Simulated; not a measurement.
# Ir(100) / 3 layers LiF / Ir(100): current against voltage

Wanted: I(V), the biased transmission and the potential profile of Ir(100) / 3 layers LiF / Ir(100).

Calculated with an electronic-structure code; plane-wave DFT, PBE+D3(BJ), PAW files; relaxation of a short slab with its lowest layers held; PAW set soft_1, in the first sound run; inputs show where later runs differ.

## 1. The structure

The cell holds 14 atoms: 8 Ir, 3 F and 3 Li. Cell: a = 2.715 Å, b = 2.715 Å, c = 36.540 Å, α = 90.0°, β = 90.0°, γ = 90.0°. It derives from LiF and Ir. Vacuum lies along c.

## 2. Relaxing the junction's middle

The distances at the junction aren't known in advance. A short slab of four layers a side finds them cheaply; its lowest layers are held. D3(BJ) dispersion is added in case the barrier binds weakly; it also acts between the metal's atoms, where it tends to overbind.

The input, input.yaml:

```yaml
crystal:
  lattice:
    - [2.7148657757, 0.0, 0.0]
    - [0.0, 2.7148657757, 0.0]
    - [0.0, 0.0, 36.5398690108]
  atoms:
    - { symbol: Ir, position: [0.5, 0.5, 0.1642042011] }
    - { symbol: Ir, position: [0.0, 0.0, 0.2167413353] }
    - { symbol: Ir, position: [0.5, 0.5, 0.2692784694] }
    - { symbol: Ir, position: [0.0, 0.0, 0.3218156036] }
    - { symbol: F, position: [0.0, 0.0, 0.4011809674] }
    - { symbol: Li, position: [0.5, 0.5, 0.4011809674] }
    - { symbol: F, position: [0.5, 0.5, 0.4589489497] }
    - { symbol: Li, position: [0.0, 0.0, 0.4589489497] }
    - { symbol: F, position: [0.0, 0.0, 0.516716932] }
    - { symbol: Li, position: [0.5, 0.5, 0.516716932] }
    - { symbol: Ir, position: [0.0, 0.0, 0.5960822959] }
    - { symbol: Ir, position: [0.5, 0.5, 0.64861943] }
    - { symbol: Ir, position: [0.0, 0.0, 0.7011565642] }
    - { symbol: Ir, position: [0.5, 0.5, 0.7536936983] }
kpoints:
  mp_grid: { grid: [9, 9, 1] }
hamiltonian:
  xc: pbe
  dispersion: d3bj
  pseudopotentials: { kind: paw, paw: { folder: soft_1 } }
scf:
  occupations: { method: fermi_dirac, width: 0.1 }
relax:
  f_tol: 0.03
  max_steps: 80
  constraints: [{ sites: [0, 1] }]
output:
  write_potential: true
  write_density: true
  volumetric_format: npy
```

Launch:

```
$ dft run input.yaml --threads 4 --pin off --max-ram 15360MiB --backend cpu --events-out ev --progress --plain --runs-dir out
```

Numbers of over 12 decimals in the logs are rounded to 6 here.

The log of the run:

```text
Warning: crystal.symmetry: narrowed to the stabiliser of the relax constraints — unitary ops 16 → 8; lowered at sites 0, 1, 12, 13 (the operations that carried what is held of a site onto what its image site leaves free; the constrained walk keeps no symmetry that its constraints do not admit)
Engine: dft, aarch64-unknown-linux-gnu
Pseudopotentials: kind: paw
Pseudopotential: Ir, paw, valence charge 17, recommended cutoff 420 eV (normal), soft_1/Ir.paw
Pseudopotential: F, paw, valence charge 7, recommended cutoff 420 eV (normal), soft_1/F.paw
Pseudopotential: Li, paw, valence charge 3, recommended cutoff 420 eV (normal), soft_1/Li.paw
Functional definition: PBE
  parameter kappa = 0.804
  parameter beta = 0.066725
  exchange = pbe_x(kappa = kappa, mu = beta*pi^2/3)
  correlation = pbe_c(beta = beta)
Crystal: 14 atoms, lattice volume = 269.317 Å³
Basis set: ecut = 420 eV, 5375 PW (Γ), exchange–correlation on 40×40×500 points (8 copies of the dense FFT grid, shifted against one another)
Bands: 100, of which v1, the nominal top of the filled ones, is band 83 counted from 1 (82 counted from 0)
Symmetry: 8 space group operations
k-points: 15 of 81
Non-local potential: Ir, projectors of the file, l = 0: 3, l = 1: 2, l = 2: 2, l = 3: 1
Non-local potential: F, projectors of the file, l = 0: 2, l = 1: 2, l = 2: 1
Non-local potential: Li, projectors of the file, l = 0: 3, l = 1: 2, l = 2: 1
PAW form: soft (Blöchl's): semilocal exchange-correlation on the pseudo side does not see the compensation charge
PAW one-centre angular grid: Ir, 590 points (default); XC on 64 Gauss nodes
PAW one-centre angular grid: F, 110 points (default); XC on 64 Gauss nodes
PAW one-centre angular grid: Li, 110 points (default); XC on 96 Gauss nodes
Initial density: superposition of atomic densities (neutral atoms: chi_scale 0, normalization atom)
Initial wavefunctions: pseudopotential atomic-orbital guess
Functional: x = pbe(κ = 0.804, μ = 0.219515), c = pbe(β = 0.066725)
SCF iter   1: F=—  HF=-98546.861400 eV  |F-HF|=—  |Δ(HF+E_count)|=         —  Δρ=6.24e-2  dr2=3.19e1  ethr=3.10e-3  ⟨swp⟩=7.5  Hψ=6153  notcnv=0  defer=15
preconditioner: auto → LDOS  [metal: Δε(μ)=0.019 eV  Ē_g=7.876 eV  σ=0.100 eV  W_gap=0.05  n_scr=72 (ndim 8)  ℏωp=21.5 eV  f_vac=0.318  D(μ)=11.62/eV (n_scr^D=108)  β→1.0]
SCF iter   2: F=—  HF=-98546.936798 eV  |F-HF|=—  |Δ(HF+E_count)|=   7.54e-2  Δρ=8.88e-2  dr2=1.51e1  ethr=3.10e-3  ⟨swp⟩=3.5  Hψ=3601  notcnv=0  defer=35
SCF iter   3: F=—  HF=-98543.201972 eV  |F-HF|=—  |Δ(HF+E_count)|=    3.73e0  Δρ=8.38e-3  dr2=7.36e-1  ethr=3.10e-3  ⟨swp⟩=2.5  Hψ=2681  notcnv=0  defer=42
SCF iter   4: F=—  HF=-98543.148035 eV  |F-HF|=—  |Δ(HF+E_count)|=   5.39e-2  Δρ=4.80e-3  dr2=1.61e-1  ethr=4.43e-4  ⟨swp⟩=2.2  Hψ=2470  notcnv=0  defer=40
SCF iter   5: F=—  HF=-98543.132380 eV  |F-HF|=—  |Δ(HF+E_count)|=   1.57e-2  Δρ=1.54e-3  dr2=4.24e-2  ethr=9.71e-5  ⟨swp⟩=2.1  Hψ=2243  notcnv=0  defer=42
SCF iter   6: F=—  HF=-98543.132161 eV  |F-HF|=—  |Δ(HF+E_count)|=   2.19e-4  Δρ=8.80e-4  dr2=3.38e-3  ethr=2.55e-5  ⟨swp⟩=1.9  Hψ=1979  notcnv=0  defer=42
SCF iter   7: F=—  HF=-98543.131570 eV  |F-HF|=—  |Δ(HF+E_count)|=   5.91e-4  Δρ=2.06e-4  dr2=2.30e-4  ethr=2.03e-6  ⟨swp⟩=2.7  Hψ=2267  notcnv=0  defer=42
SCF iter   8: F=-98543.131560 eV  HF=-98543.131559 eV  |F-HF|=4.23e-7  |Δ(HF+E_count)|=   1.00e-5  Δρ=5.72e-5  dr2=1.06e-5  ethr=1.36e-8  ⟨swp⟩=12.4  Hψ=14505  notcnv=0
SCF 1 converged in 8 iterations: F = -98543.131560 eV  dr2 = 1.06e-5
  greatest PAW one-centre occupation: 1.000 electrons in one spin orbital (limit 2), on the Ir atom at site 11 (counted from 0), in its partial waves of l = 0
relax step   1: F+E_penalty+E_count = -98543.13155989 eV  Δ(F+E_penalty+E_count) = +0.000e0 eV  max|allowed force component| = 7.969e-1 eV/Å  Δτ_max = 0.0000 Å  (8 SCF iters, dr2 threshold 2.25e-5 eV, accepted)
Initial density: handed on by an earlier stage of this run
Initial wavefunctions: those handed on with the density
iter 1 solved again at ethr=2.22e-3 eV; its pass at ethr=3.10e-3 eV (dr2=3.68e0 eV) is discarded
SCF iter   1: F=—  HF=-98543.198146 eV  |F-HF|=—  |Δ(HF+E_count)|=         —  Δρ=1.05e-2  dr2=3.69e0  ethr=2.22e-3  ⟨swp⟩=1.0  Hψ=5917  notcnv=0  defer=12
preconditioner: auto → LDOS  [metal: Δε(μ)=0.003 eV  Ē_g=8.445 eV  σ=0.100 eV  W_gap=0.01  n_scr=72 (ndim 8)  ℏωp=22.2 eV  f_vac=0.329  D(μ)=12.41/eV (n_scr^D=116)  β→1.0]
SCF iter   2: F=—  HF=-98543.173620 eV  |F-HF|=—  |Δ(HF+E_count)|=   2.45e-2  Δρ=4.59e-3  dr2=1.65e-1  ethr=2.22e-3  ⟨swp⟩=2.0  Hψ=1613  notcnv=0  defer=12
SCF iter   3: F=—  HF=-98543.148242 eV  |F-HF|=—  |Δ(HF+E_count)|=   2.54e-2  Δρ=2.16e-3  dr2=2.79e-2  ethr=9.92e-5  ⟨swp⟩=2.7  Hψ=3236  notcnv=0  defer=37
SCF iter   4: F=—  HF=-98543.141341 eV  |F-HF|=—  |Δ(HF+E_count)|=   6.90e-3  Δρ=5.18e-4  dr2=3.14e-3  ethr=1.68e-5  ⟨swp⟩=2.7  Hψ=2762  notcnv=0  defer=41
SCF iter   5: F=—  HF=-98543.141130 eV  |F-HF|=—  |Δ(HF+E_count)|=   2.11e-4  Δρ=2.33e-4  dr2=4.93e-4  ethr=1.89e-6  ⟨swp⟩=2.7  Hψ=2305  notcnv=0  defer=41
SCF iter   6: F=—  HF=-98543.141142 eV  |F-HF|=—  |Δ(HF+E_count)|=   1.13e-5  Δρ=8.13e-5  dr2=5.08e-5  ethr=2.97e-7  ⟨swp⟩=1.7  Hψ=1850  notcnv=0  defer=41
SCF iter   7: F=-98543.141140 eV  HF=-98543.141143 eV  |F-HF|=2.43e-6  |Δ(HF+E_count)|=   9.50e-7  Δρ=1.93e-5  dr2=3.67e-6  ethr=2.39e-8  ⟨swp⟩=13.5  Hψ=14574  notcnv=0
SCF 2 converged in 7 iterations: F = -98543.141140 eV  dr2 = 3.67e-6
  Residual-converged pass: ⟨swp⟩=1.1  Hψ=1561  notcnv=0  max |occ|·‖R‖ = 7.0e-9 eV (tolerance 1.0e-8 eV)  dr2=3.67e-6  dr2_onsite=2.96e-8  max |Δocc| = 8.6e-11
  greatest PAW one-centre occupation: 1.000 electrons in one spin orbital (limit 2), on the Ir atom at site 2 (counted from 0), in its partial waves of l = 0
relax step   2: F+E_penalty+E_count = -98543.14114027 eV  Δ(F+E_penalty+E_count) = -9.580e-3 eV  max|allowed force component| = 9.050e-1 eV/Å  Δτ_max = 0.1919 Å  (7 SCF iters, dr2 threshold 3.97e-5 eV, accepted)
iter 1 solved again at ethr=6.59e-4 eV; its pass at ethr=3.10e-3 eV (dr2=1.09e0 eV) is discarded
SCF iter   1: F=—  HF=-98543.277385 eV  |F-HF|=—  |Δ(HF+E_count)|=         —  Δρ=1.00e-2  dr2=1.10e0  ethr=6.59e-4  ⟨swp⟩=1.1  Hψ=5492  notcnv=0  defer=28
preconditioner: auto → LDOS  [metal: Δε(μ)=0.040 eV  Ē_g=8.324 eV  σ=0.100 eV  W_gap=0.10  n_scr=72 (ndim 8)  ℏωp=22.2 eV  f_vac=0.328  D(μ)=12.44/eV (n_scr^D=116)  β→1.0]
SCF iter   2: F=—  HF=-98543.246484 eV  |F-HF|=—  |Δ(HF+E_count)|=   3.09e-2  Δρ=3.38e-3  dr2=1.18e-1  ethr=6.59e-4  ⟨swp⟩=2.0  Hψ=1897  notcnv=0  defer=28
SCF iter   3: F=—  HF=-98543.242168 eV  |F-HF|=—  |Δ(HF+E_count)|=   4.32e-3  Δρ=2.44e-3  dr2=2.70e-2  ethr=7.10e-5  ⟨swp⟩=2.4  Hψ=2656  notcnv=0  defer=34
SCF iter   4: F=—  HF=-98543.235552 eV  |F-HF|=—  |Δ(HF+E_count)|=   6.62e-3  Δρ=6.36e-4  dr2=2.76e-3  ethr=1.62e-5  ⟨swp⟩=2.9  Hψ=2918  notcnv=0  defer=34
SCF iter   5: F=—  HF=-98543.235160 eV  |F-HF|=—  |Δ(HF+E_count)|=   3.92e-4  Δρ=2.47e-4  dr2=2.15e-4  ethr=1.66e-6  ⟨swp⟩=2.6  Hψ=2479  notcnv=0  defer=34
SCF iter   6: F=-98543.235155 eV  HF=-98543.235177 eV  |F-HF|=2.15e-5  |Δ(HF+E_count)|=   1.66e-5  Δρ=7.42e-5  dr2=3.28e-5  ethr=3.08e-8  ⟨swp⟩=12.2  Hψ=14870  notcnv=0
SCF 3 converged in 6 iterations: F = -98543.235155 eV  dr2 = 3.28e-5
relax step   3: F+E_penalty+E_count = -98543.23515524 eV  Δ(F+E_penalty+E_count) = -9.401e-2 eV  max|allowed force component| = 1.353e-1 eV/Å  Δτ_max = 0.1922 Å  (6 SCF iters, dr2 threshold 5.12e-5 eV, accepted)
[...]
relax step   4: F+E_penalty+E_count = -98543.24576872 eV  Δ(F+E_penalty+E_count) = -1.061e-2 eV  max|allowed force component| = 7.644e-2 eV/Å  Δτ_max = 0.1207 Å  (8 SCF iters, dr2 threshold 1.14e-6 eV, accepted)
[...]
relax step   5: F+E_penalty+E_count = -98543.25569641 eV  Δ(F+E_penalty+E_count) = -9.928e-3 eV  max|allowed force component| = 6.196e-2 eV/Å  Δτ_max = 0.1953 Å  (10 SCF iters, accepted)
[...]
relax step   6: F+E_penalty+E_count = -98543.25738786 eV  Δ(F+E_penalty+E_count) = -1.691e-3 eV  max|allowed force component| = 3.725e-2 eV/Å  Δτ_max = 0.0793 Å  (8 SCF iters, dr2 threshold 1.22e-6 eV, accepted)
SCF iter   1: F=—  HF=-98543.258698 eV  |F-HF|=—  |Δ(HF+E_count)|=         —  Δρ=8.71e-4  dr2=1.74e-2  ethr=1.47e-4  ⟨swp⟩=2.0  Hψ=2612  notcnv=0  defer=44
preconditioner: auto → LDOS  [metal: Δε(μ)=0.045 eV  Ē_g=8.464 eV  σ=0.100 eV  W_gap=0.11  n_scr=72 (ndim 8)  ℏωp=22.2 eV  f_vac=0.337  D(μ)=12.45/eV (n_scr^D=116)  β→1.0]
SCF iter   2: F=—  HF=-98543.258189 eV  |F-HF|=—  |Δ(HF+E_count)|=   5.09e-4  Δρ=5.09e-4  dr2=8.12e-4  ethr=1.05e-5  ⟨swp⟩=2.0  Hψ=2077  notcnv=0  defer=44
SCF iter   3: F=—  HF=-98543.258026 eV  |F-HF|=—  |Δ(HF+E_count)|=   1.64e-4  Δρ=1.72e-4  dr2=1.69e-4  ethr=4.89e-7  ⟨swp⟩=3.0  Hψ=2631  notcnv=0  defer=44
SCF iter   4: F=—  HF=-98543.258006 eV  |F-HF|=—  |Δ(HF+E_count)|=   1.93e-5  Δρ=5.51e-5  dr2=2.50e-5  ethr=1.02e-7  ⟨swp⟩=2.5  Hψ=2403  notcnv=0  defer=44
SCF iter   5: F=—  HF=-98543.257624 eV  |F-HF|=—  |Δ(HF+E_count)|=   3.83e-4  Δρ=2.64e-5  dr2=5.53e-6  ethr=1.51e-8  ⟨swp⟩=2.9  Hψ=2640  notcnv=0  defer=44
SCF iter   6: F=—  HF=-98543.257624 eV  |F-HF|=—  |Δ(HF+E_count)|=   5.10e-8  Δρ=8.53e-6  dr2=8.20e-7  ethr=3.33e-9  ⟨swp⟩=2.0  Hψ=1966  notcnv=0  defer=44
SCF iter   7: F=-98543.257624 eV  HF=-98543.257624 eV  |F-HF|=4.07e-8  |Δ(HF+E_count)|=   1.97e-7  Δρ=3.57e-6  dr2=9.51e-8  ethr=6.02e-11  ⟨swp⟩=9.7  Hψ=12141  notcnv=0
SCF 7 converged in 7 iterations: F = -98543.257624 eV  dr2 = 9.51e-8
relax step   7: F+E_penalty+E_count = -98543.25762382 eV  Δ(F+E_penalty+E_count) = -2.360e-4 eV  max|allowed force component| = 1.576e-2 eV/Å  Δτ_max = 0.0166 Å  (7 SCF iters, accepted)
NSCF: frozen V_eff on 15 k-points
the band table was solved once a step of the walk had ended and its energy, with any forces and stress, was formed, with the checks that follow a solve (7886 applications of the Hamiltonian). They found nothing against the state; the energy, forces and stress were not computed again (output.eigenvalues in the input reference)
WARN: The output density's exchange-correlation potential varies sharply where the density is thin. Do not read a vacuum level from v_tot or v_xc, or from such a field of the output density. On a cell that repeats whose density bears no net charge and no dipole along the vacuum's axis use v_es (v_loc + v_h of the components); under efield.dipole_correction with no amplitude use v_es + v_field, which holds any externa [...]
SCF converged after 7 iterations
Free energy (F): -98543.257624 eV
Harris-Foulkes:  -98543.257624 eV  (|F-HF|=4.07e-8)
Internal energy: -98542.863078 eV  (E = F + TS)
E sigma→0 (E₀):  -98543.060351 eV
Entropy (-TS):   -0.394546 eV (-28.182 meV/atom)
Fermi energy:    9.448887 eV
--- Per-component energies (eV) ---
  E_band       = -3040.470283
  E_kinetic    = 4964.865310
  E_local      = -235403.887894  (includes V_loc(G=0)·N_el)
  E_nonlocal   = 1725.605258
  E_hartree    = 115286.461600
  E_xc         = -2098.049885
  E_vxc        = -2381.716084  (∫ρ·V_xc dr)
  E_paw        = -74810.373894  (= ΣΔE_a)
  E_vpaw       = -2518.225356  (= ΣTr[D̂ρ^β])
  E_aug_tail   = 0.005591  (compensation charges beyond the density's cutoff)
  E_ewald      = 91798.192818
  E_disp       = -5.681982  (pairwise vdW)
  E_smearing   = -0.394546  (= −TS)
  E_closure    = 0.000000  (closes the sum)
  Σ components = -98543.257624   (vs F -98543.257624, Δ=0.00e0)
--- Forces (eV/Å), atoms counted from 1 ---
  atom   1  Ir     0.00000000     0.00000000     0.79237535
  atom   2  Ir    -0.00000000     0.00000000    -0.78409152
  atom   3  Ir    -0.00000000    -0.00000000    -0.00917647
  atom   4  Ir    -0.00000000     0.00000000    -0.00557366
  atom   5  F      0.00000000    -0.00000000     0.00022515
  atom   6  Li     0.00000000    -0.00000000     0.00782303
  atom   7  F     -0.00000000    -0.00000000    -0.01576492
  atom   8  Li     0.00000000    -0.00000000     0.01296503
  atom   9  F     -0.00000000     0.00000000    -0.00205699
  atom  10  Li     0.00000000    -0.00000000     0.00213974
  atom  11  Ir    -0.00000000    -0.00000000    -0.00032306
  atom  12  Ir    -0.00000000    -0.00000000    -0.00184048
  atom  13  Ir     0.00000000     0.00000000     0.00004712
  atom  14  Ir     0.00000000     0.00000000     0.00319578
  max |Σ_I F_I| component: 5.59e-5 eV/Å
--- Band table (eV; the first three rows and the last of 15) ---
  k-point 0: bands = [... 79 lower, 9.1216, 9.2890, 9.2952, 9.2952, 9.3122, 9.3122, 9.7226, 9.7982, ... 13 higher]
  k-point 1: bands = [... 79 lower, 8.4177, 8.5037, 8.5215, 8.5981, 9.3849, 9.3941, 9.7305, 9.7669, ... 13 higher]
  k-point 2: bands = [... 79 lower, 8.4402, 8.4598, 8.6023, 8.6157, 9.3209, 9.3460, 9.5584, 9.5750, ... 13 higher]
  k-point 14: bands = [... 79 lower, 10.2065, 10.2316, 10.5883, 10.6437, 11.0751, 11.1194, 11.3064, 11.3594, ... 13 higher]
--- Relaxed structure (7 steps of the walk, 7 accepted, 0 SCFs on fresh bases) ---
  F+E_penalty+E_count = -98543.25762382 eV   max|allowed force component| = 1.576e-2 eV/Å
  atoms:
    - { symbol: Ir, position: [0.5, 0.5, 0.164204] }
    - { symbol: Ir, position: [0.0, 0.0, 0.216741] }
    - { symbol: Ir, position: [0.5, 0.5, 0.269750] }
    - { symbol: Ir, position: [-3.947738970638869e-18, 0, 0.320306] }
    - { symbol: F, position: [-1.727390680215479e-17, 0.0, 0.394575] }
    - { symbol: Li, position: [0.5, 0.5, 0.393609] }
    - { symbol: F, position: [0.5, 0.5, 0.450955] }
    - { symbol: Li, position: [-2.105093680890186e-17, 0, 0.450899] }
    - { symbol: F, position: [-2.46472791063025e-17, 0, 0.507291] }
    - { symbol: Li, position: [0.5, 0.5, 0.508142] }
    - { symbol: Ir, position: [-3.6899914737197814e-17, 0, 0.581971] }
    - { symbol: Ir, position: [0.5, 0.5, 0.632409] }
    - { symbol: Ir, position: [-3.970562278599947e-17, 0, 0.685973] }
    - { symbol: Ir, position: [0.5, 0.5, 0.736291] }
```

Wall time 96 s (4 threads of Arm Neoverse V1, shared host); peak memory 0.99 GiB; 6.4 min of CPU time.

This run has no spin polarisation, although Ir can carry a moment.

The steps of the relaxation:

| step | energy less that of the first step (eV) | largest force component (eV/Å) |
| --- | --- | --- |
| 1 | 0.0000 | 0.7969 |
| 2 | -0.0096 | 0.9050 |
| 3 | -0.1036 | 0.1353 |
| 4 | -0.1142 | 0.0764 |
| 5 | -0.1241 | 0.0620 |
| 6 | -0.1258 | 0.0373 |
| 7 | -0.1261 | 0.0158 |

The atoms that moved most (Å):

| atom | dx | dy | dz | length |
| --- | --- | --- | --- | --- |
| Ir14 | 0.000 | 0.000 | -0.636 | 0.636 |
| Ir12 | 0.000 | 0.000 | -0.592 | 0.592 |
| Ir13 | 0.000 | 0.000 | -0.555 | 0.555 |
| Ir11 | 0.000 | 0.000 | -0.516 | 0.516 |
| F9 | 0.000 | 0.000 | -0.344 | 0.344 |
| Li10 | 0.000 | 0.000 | -0.313 | 0.313 |
| Li8 | 0.000 | 0.000 | -0.294 | 0.294 |
| F7 | 0.000 | 0.000 | -0.292 | 0.292 |

This step gave:

```
free energy             : -98543.2576 eV
energy at zero smearing : -98543.0604 eV
Fermi energy            : 9.449 eV
```

The largest force component on a free atom ends at 0.016 eV/Å, under the tolerance of 0.03, after 7 steps.

(Part 1 of 2 ends here.)

[Logs are printed without paths, hosts, clocks, repeated set-up lines and the standing remarks that a program may print on its own settings, such as how far it seeks lower states.]

[Hosts, paths, dates, database ids (printed as entryN), source tags and the programs' standing remarks are cut or masked in the printed files.]
